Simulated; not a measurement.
# Te2Pd monolayer (1T): modes against biaxial strain in the plane of the sheet, part 2 of 2

Wanted: the shifts of the zone-centre modes of Te2Pd monolayer (1T) with strain.

DFT PBEsol, scalar-relativistic, plane waves, PAW; PAW set soft_1.

So far, highest optical mode at the zone centre (no LO-TO term) (cm⁻¹): step 5 (modes at rest) 205; step 7 (strain -1 %) 208.

## 8. A member of the series: biaxial strain of +5 % in the plane of the sheet

The cell takes a biaxial strain of +5 % in the plane of the sheet. The cell is held, and the atoms relax in it.

File input.yaml:

```yaml
crystal:
  lattice:
    - [4.1625823335, 0.0, 0.0]
    - [-2.0812911667, 3.6049020461, 0.0]
    - [0.0, 0.0, 30.424]
  atoms:
    - { symbol: Pd, position: [0.0, 0.0, 0.328687878] }
    - { symbol: Te, position: [0.3333333333, 0.6666666667, 0.3706798257] }
    - { symbol: Te, position: [0.6666666667, 0.3333333333, 0.2866959303] }
  periodic: [true, true, false]
kpoints:
  mp_grid: { grid: [12, 12, 1] }
hamiltonian:
  xc: pbesol
  pseudopotentials: { kind: paw, paw: { folder: soft_1 }, xc_functional: pbe }
scf:
  occupations: { method: gaussian, width: 0.02 }
output:
  forces: true
  stress: true
  eigenvalues: true
relax:
  adjacent_minimum: "off"
  f_tol: 0.001
  max_steps: 60
```

On the command line:

```sh
$ dft run input.yaml --threads 4 --pin off --max-ram 16384MiB --backend cpu --events-out ev --progress --plain --runs-dir out
```

The job ended after 8.5 s (4 threads of AMD EPYC 9R45, shared host; peak memory 0.91 GiB).

Relaxation path:

```
step  energy less that of the first step (eV)  largest force component (eV/Å)
   1                                   0.0000                          0.1781
   2                                   0.0215                          0.4574
   3                                  -0.0039                          0.0079
   4                                  -0.0039                          0.0002
   5                                  -0.0039                          0.0002
```

Relaxation step 2 was tried and not accepted.

The run keeps the 12 symmetry operations that it works with, so distortions that break them were not tested.

The atoms that moved most (Å):

```
atom     dx     dy      dz  length
 Te3  0.000  0.000   0.022   0.022
 Te2  0.000  0.000  -0.022   0.022
```

Final coordinates:

```cif
data_structure
_symmetry_space_group_name_H-M 'P 1'
_symmetry_Int_Tables_number 1
_cell_length_a 4.1626
_cell_length_b 4.1626
_cell_length_c 30.4240
_cell_angle_alpha 90.000
_cell_angle_beta 90.000
_cell_angle_gamma 120.000
_cell_volume 456.53
loop_
_atom_site_label
_atom_site_type_symbol
_atom_site_fract_x
_atom_site_fract_y
_atom_site_fract_z
_atom_site_occupancy
Pd1 Pd 0.00000 0.00000 0.32869 1
Te2 Te 0.33333 0.66667 0.36996 1
Te3 Te 0.66667 0.33333 0.28742 1
```

Numbers from this step:

* gap on the k-mesh: 0.2209 eV
* area per atom: 5.002 Å²

The largest force component left is 0.17 meV/Å.

## 9. Zone-centre modes of the member: biaxial strain of +5 % in the plane of the sheet

The zone-centre modes follow for biaxial strain of +5 % in the plane of the sheet.

input.yaml, the sections that differ from step 8:

```yaml
crystal:
  lattice:
    - [4.1625823335, 0.0, 0.0]
    - [-2.0812911667, 3.6049020461, 0.0]
    - [0.0, 0.0, 30.424]
  atoms:
    - { symbol: Pd, position: [0.0, 0.0, 0.328687878] }
    - { symbol: Te, position: [0.3333333333, 0.6666666667, 0.3699602582] }
    - { symbol: Te, position: [0.6666666667, 0.3333333333, 0.2874154978] }
  periodic: [true, true, false]
output:
  eigenvalues: true
phonons:
  method: dfpt
# kpoints, hamiltonian, scf: as in step 8
# relax: removed
```

Elapsed: 39 s, on 4 threads; peak memory 2.2 GiB.

Numbers from this step:

```yaml
sum_rule_residual_before_enforcement: 4.64e-5 eV/Å²
highest_optical_mode_at_the_zone_centre_no_lo_to_term: 183.7 cm⁻¹
lowest_optical_zone_centre_mode: 112.8 cm⁻¹
```

Without the LO-TO term. Patterns of degenerate modes are one choice out of their space. Modes at Γ, with each element's share of the kinetic energy:

```
mode  frequency (cm⁻¹)  symmetry  Pd %  Te %
   1               0.0  acoustic    29    71
   2               0.0  acoustic    29    71
   3               0.0  acoustic    29    71
   4             112.8        Eg     0   100
   5             112.8        Eg     0   100
   6             132.4       A1g     0   100
   7             164.6        Eu    71    29
   8             164.6        Eu    71    29
   9             183.7       A2u    71    29
```

The lowest optical mode is real, 113 cm⁻¹, and the highest lies at 183.7 cm⁻¹.

For the highest optical mode at the zone centre (no LO-TO term), step 5 gave 205 cm⁻¹; this run, with strain 5 %, gives 184 cm⁻¹ (-10 %).

## 10. The series together

The members are set side by side, also those not shown above.

Energies are extrapolated to zero smearing, and E0 is that at rest; members with a gap under 0.05 eV are left out; the cell is clamped and the atoms are relaxed. State of the crystal along the series:

```
strain (%)  E - E0 (meV/atom)  gap on mesh (eV)
        -1              1.968           0.09975
         0                  0            0.2424
         1               1.93            0.3737
         2              7.594            0.4342
         3               16.8            0.3824
         4              29.35               0.3
         5              45.01            0.2209
```

Optical modes are counted from below at rest and tracked from member to member by their patterns, and modes that stay within 0.3 cm⁻¹ of each other stand once; labels, where given, are those at rest; members with a gap under 0.05 eV are left out; the cell is clamped and the atoms are relaxed. Optical modes along the series:

```
strain (%)  optical mode 1 Eg (cm⁻¹)  optical mode 2 A1g (cm⁻¹)  optical mode 3 Eu (cm⁻¹)  optical mode 4 A2u (cm⁻¹)
        -1                       123                      142.4                     206.4                      208.3
         0                     122.1                      141.6                     201.3                      205.1
         1                     120.9                      140.5                     195.5                      201.5
         2                     119.4                        139                       189                      197.7
         3                     117.6                      137.3                     181.7                      193.4
         4                     115.4                      135.3                     173.6                      188.8
         5                     112.8                      132.4                     164.6                      183.7
```

Value and slope at zero strain of a cubic (a lower polynomial where under five rows exist) through the rows within 2 % of rest. Slopes at rest:

```
              mode  frequency (cm⁻¹)  shift per percent of strain (cm⁻¹)
 optical mode 1 Eg             122.1                               -1.02
optical mode 2 A1g             141.6                               -0.95
 optical mode 3 Eu             201.3                               -5.47
optical mode 4 A2u             205.1                               -3.38
```

## 11. Summary of results

| Property | Result |
| --- | --- |
| members | 7 |
| highest optical mode at the zone centre (no LO-TO term), at rest | 205.1 cm⁻¹ |
| optical mode 1 Eg, shift per percent | -1.02 cm⁻¹ |
| optical mode 2 A1g, shift per percent | -0.95 cm⁻¹ |
| optical mode 3 Eu, shift per percent | -5.47 cm⁻¹ |
| optical mode 4 A2u, shift per percent | -3.38 cm⁻¹ |

In words: Within 2 % of rest optical mode 1 Eg and optical mode 2 A1g bend away from a straight line, so a single slope holds only near rest. The fastest shift in the table of slopes is -5.5 cm⁻¹ for each percent (optical mode 3 Eu). The gap on the mesh falls to 0.10 eV within the series. At strain (%) -3 and -2 the gap on the mesh is under 0.05 eV, where mesh and smearing no longer suit, so these members are left out. These are harmonic frequencies at zero temperature: anharmonic shifts, linewidths and thermal expansion are left out. Spin-orbit coupling is left out, which can matter for the heavy elements here. The starting cell was built on a prototype and not taken from a measurement. The PAW files were made for PBE; the program adapts parts of them to the functional of the run, but their partial waves stay those of PBE, an approximation that was not tested in this session. Only the zone centre was solved, so an instability at another wavevector cannot show here. In a sheet the LO-TO splitting vanishes at the zone centre, so no such term is missing here.

[Logs are printed without paths, hosts, clocks, repeated set-up lines and the standing remarks that a program may print on its own settings, such as how far it seeks lower states.]

[Hosts, paths, dates, database ids (printed as entryN), source tags and the programs' standing remarks are cut or masked in the printed files.]
